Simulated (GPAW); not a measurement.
# 1 ML Fe on Ir(111), fcc site, 3 substrate layers: which magnetic order is lowest

Aim: find out whether 1 ML Fe on Ir(111), fcc site, 3 substrate layers carries moments, and which collinear order costs least.

Program: GPAW 26.7.0. Level of theory: PBE; plane waves with GPAW's PAW setups, scalar-relativistic. Results are calculated unless marked as measured.

Most raw output is cut from this account.

## (1) Set-up

The cell holds 4 atoms: 3 Ir and 1 Fe. Cell: a = 2.709 Å, b = 2.709 Å, c = 20.519 Å, α = 90.0°, β = 90.0°, γ = 120.0°. pseudomorphic film on the substrate's lattice, hard-sphere layer spacings, unrelaxed, 14 A of vacuum. Vacuum lies along c.

Coordinates:

```
Ir Fe
1.0
     2.70907    0.00000    0.00000
    -1.35453    2.34612    0.00000
     0.00000    0.00000   20.51899
Ir Fe
3 1
Direct
  0.00000 0.00000 0.34115
  0.66667 0.33333 0.44895
  0.33333 0.66667 0.55675
  0.00000 0.00000 0.65885
```

## (2) Order 1, typed as ferro +

The parallel start comes first: it fits the smallest cell, keeps the most symmetry and shows whether parallel moments form.

Contents of order1.py:

```python
import json
import numpy as np
from ase import Atoms
from ase.parallel import paropen, parprint
from gpaw import GPAW

atoms = Atoms(['Ir', 'Ir', 'Ir', 'Fe'],
    cell=[[2.709068, 0.0, 0.0],
         [-1.354534, 2.346121, 0.0],
         [0.0, 0.0, 20.518987]],
    scaled_positions=[[0.0, 0.0, 0.341147],
         [0.666667, 0.333333, 0.448947],
         [0.333333, 0.666667, 0.556747],
         [0.0, 0.0, 0.658853]],
    pbc=True,
    magmoms=[0.0, 0.0, 0.0, 2.8])
atoms.calc = GPAW(mode={'name': 'pw', 'ecut': 500},
    xc='PBE',
    kpts={'size': (14, 14, 1), 'gamma': True},
    occupations={'name': 'fermi-dirac', 'width': 0.05},
    convergence={'density': 1e-05, 'energy': 1e-05},
    maxiter=250,
    symmetry={'tolerance': 1e-4},
    txt='order1.txt')
e = atoms.get_potential_energy(force_consistent=True)
res = {'free_energy': e, 'energy_sigma0': atoms.get_potential_energy(), 'fermi_energy': atoms.calc.get_fermi_level()}
res['moments'] = atoms.get_magnetic_moments().tolist()
res['total'] = atoms.get_magnetic_moment()
parprint('site moments (muB):', np.round(res['moments'], 3))
parprint(f"total moment: {res['total']:.3f} muB")
parprint(f'free energy: {e:.6f} eV')
atoms.calc.write('order1.gpw')
with paropen('results.json', 'w') as f:
    json.dump(res, f)
```

The run is started by

```sh
$ OMP_NUM_THREADS=1 mpirun -n 4 gpaw python order1.py > order1.log
```

Wall time 68 s (4 MPI ranks of Arm Neoverse V1, shared host); peak memory 0.94 GiB.

Spin moment in the augmentation sphere by atom:

```tsv
atom	spin moment in the augmentation sphere (μB)
Ir1	-0.02
Ir2	-0.08
Ir3	0.03
Fe4	2.73
```

Read from the output:

- magnetization: 2.723 μB
- final state: ferromagnetic

After 29 cycles the largest moment stands at 2.73 μB.

## (3) Order 2, typed as antiferro q=(0,1/2,0) +-

An opposed order shows whether the pairs that it reverses prefer unlike signs.

This order needs a doubled cell of 8 atoms. Its mesh is chosen so that both cells sample the same points.

Contents of order2.py:

```python
import json
import numpy as np
from ase import Atoms
from ase.parallel import paropen, parprint
from gpaw import GPAW

atoms = Atoms(['Ir', 'Ir', 'Ir', 'Ir', 'Ir', 'Ir', 'Fe', 'Fe'],
    cell=[[2.709068, 0.0, 0.0],
         [-2.709068, 4.692242, 0.0],
         [0.0, 0.0, 20.518987]],
    scaled_positions=[[0.0, 0.0, 0.341147],
         [0.0, 0.5, 0.341147],
         [0.666667, 0.1666665, 0.448947],
         [0.666667, 0.6666665, 0.448947],
         [0.333333, 0.3333335, 0.556747],
         [0.333333, 0.8333335, 0.556747],
         [0.0, 0.0, 0.658853],
         [0.0, 0.5, 0.658853]],
    pbc=True,
    magmoms=[0.0, 0.0, 0.0, 0.0, 0.0, 0.0, 2.8, -2.8])
atoms.calc = GPAW(mode={'name': 'pw', 'ecut': 500},
    xc='PBE',
    kpts={'size': (14, 7, 1), 'gamma': True},
    occupations={'name': 'fermi-dirac', 'width': 0.05},
    convergence={'density': 1e-05, 'energy': 1e-05},
    maxiter=250,
    symmetry={'tolerance': 1e-4},
    txt='order2.txt')
e = atoms.get_potential_energy(force_consistent=True)
res = {'free_energy': e, 'energy_sigma0': atoms.get_potential_energy(), 'fermi_energy': atoms.calc.get_fermi_level()}
res['moments'] = atoms.get_magnetic_moments().tolist()
res['total'] = atoms.get_magnetic_moment()
parprint('site moments (muB):', np.round(res['moments'], 3))
parprint(f"total moment: {res['total']:.3f} muB")
parprint(f'free energy: {e:.6f} eV')
atoms.calc.write('order2.gpw')
with paropen('results.json', 'w') as f:
    json.dump(res, f)
```

The run is started by

```sh
$ OMP_NUM_THREADS=1 mpirun -n 4 gpaw python order2.py > order2.log
```

It took 9.3 min on 4 MPI ranks; peak memory 1.9 GiB.

Spin moment in the augmentation sphere by atom:

```tsv
atom	spin moment in the augmentation sphere (μB)
Ir1	-0.06
Ir2	0.06
Ir3	0.07
Ir4	-0.07
Ir5	-0.01
Ir6	0.01
Fe7	2.67
Fe8	-2.67
```

This step gave:

```yaml
magnetization: 0 μB
final_state: antiferromagnetic
```

It lies 9.79 meV a seeded atom over the first start, and its largest moment is 2.67 μB against 2.73 μB.

## (4) Run 3 (no spin polarisation)

This run holds no moments, which gives a state to set the others against.

Contents of nospin.py:

```python
import json
import numpy as np
from ase import Atoms
from ase.parallel import paropen, parprint
from gpaw import GPAW

atoms = Atoms(['Ir', 'Ir', 'Ir', 'Fe'],
    cell=[[2.709068, 0.0, 0.0],
         [-1.354534, 2.346121, 0.0],
         [0.0, 0.0, 20.518987]],
    scaled_positions=[[0.0, 0.0, 0.341147],
         [0.666667, 0.333333, 0.448947],
         [0.333333, 0.666667, 0.556747],
         [0.0, 0.0, 0.658853]],
    pbc=True)
atoms.calc = GPAW(mode={'name': 'pw', 'ecut': 500},
    xc='PBE',
    kpts={'size': (14, 14, 1), 'gamma': True},
    occupations={'name': 'fermi-dirac', 'width': 0.05},
    convergence={'density': 1e-05, 'energy': 1e-05},
    maxiter=250,
    symmetry={'tolerance': 1e-4},
    txt='nospin.txt')
e = atoms.get_potential_energy(force_consistent=True)
res = {'free_energy': e, 'energy_sigma0': atoms.get_potential_energy(), 'fermi_energy': atoms.calc.get_fermi_level()}
parprint(f'free energy: {e:.6f} eV')
atoms.calc.write('nospin.gpw')
with paropen('results.json', 'w') as f:
    json.dump(res, f)
```

The run is started by

```sh
$ OMP_NUM_THREADS=1 mpirun -n 4 gpaw python nospin.py > nospin.log
```

Run time: 29 s. Hardware: 4 MPI ranks; peak memory 0.82 GiB; 1.9 min of CPU time.

Read from the output:

- final state: non-magnetic (no spin polarisation)

It lies 523 meV a seeded atom over the first start.

## (5) Ranking

These are free energies at a smearing of 0.05 eV, so its entropy term is in the differences. They are divided by the number of seeded atoms, so that cells of unlike size compare. Wavevectors q in the names are fractions of the reciprocal vectors of the first run's cell.

Orders:

```tsv
start	final state	typed order kept	energy over the lowest (meV a seeded atom)	largest site moment (μB)	net moment (μB a primitive cell)	mesh matched	CPU time (s)
ferro +	ferromagnetic	yes	0	2.727	2.723	yes	272.1
antiferro q=(0,1/2,0) +-	antiferromagnetic	yes	9.793	2.669	0	yes	2230
no spin polarisation	non-magnetic	-	522.8	0	0	yes	116.2
```

## (6) Results

| Property | Result |
| --- | --- |
| lowest state found | ferromagnetic (typed ferro +) |
| largest site moment | 2.73 μB |
| next state | antiferromagnetic, 9.79 meV a seeded atom higher |
| energy gained by spin polarisation | 523 meV a seeded atom |

The lowest state found is ferromagnetic, reached from the start ferro +, with moments up to 2.73 μB. The next state costs 9.8 meV a seeded atom. This is the lowest of 3 finished starts, no proof of the ground state.

[Logs and program files are shortened in this print: banners, set-up blocks, solver, clock and traceback lines can be left out without a mark of their own.]

[Logs are printed without paths, hosts, clocks, repeated set-up lines and the standing remarks that a program may print on its own settings, such as how far it seeks lower states.]

[Hosts, paths, dates, database ids (printed as entryN), source tags and the programs' standing remarks are cut or masked in the printed files.]

[Where a cell is said to come from a database of computed structures, the database is the Materials Project.]
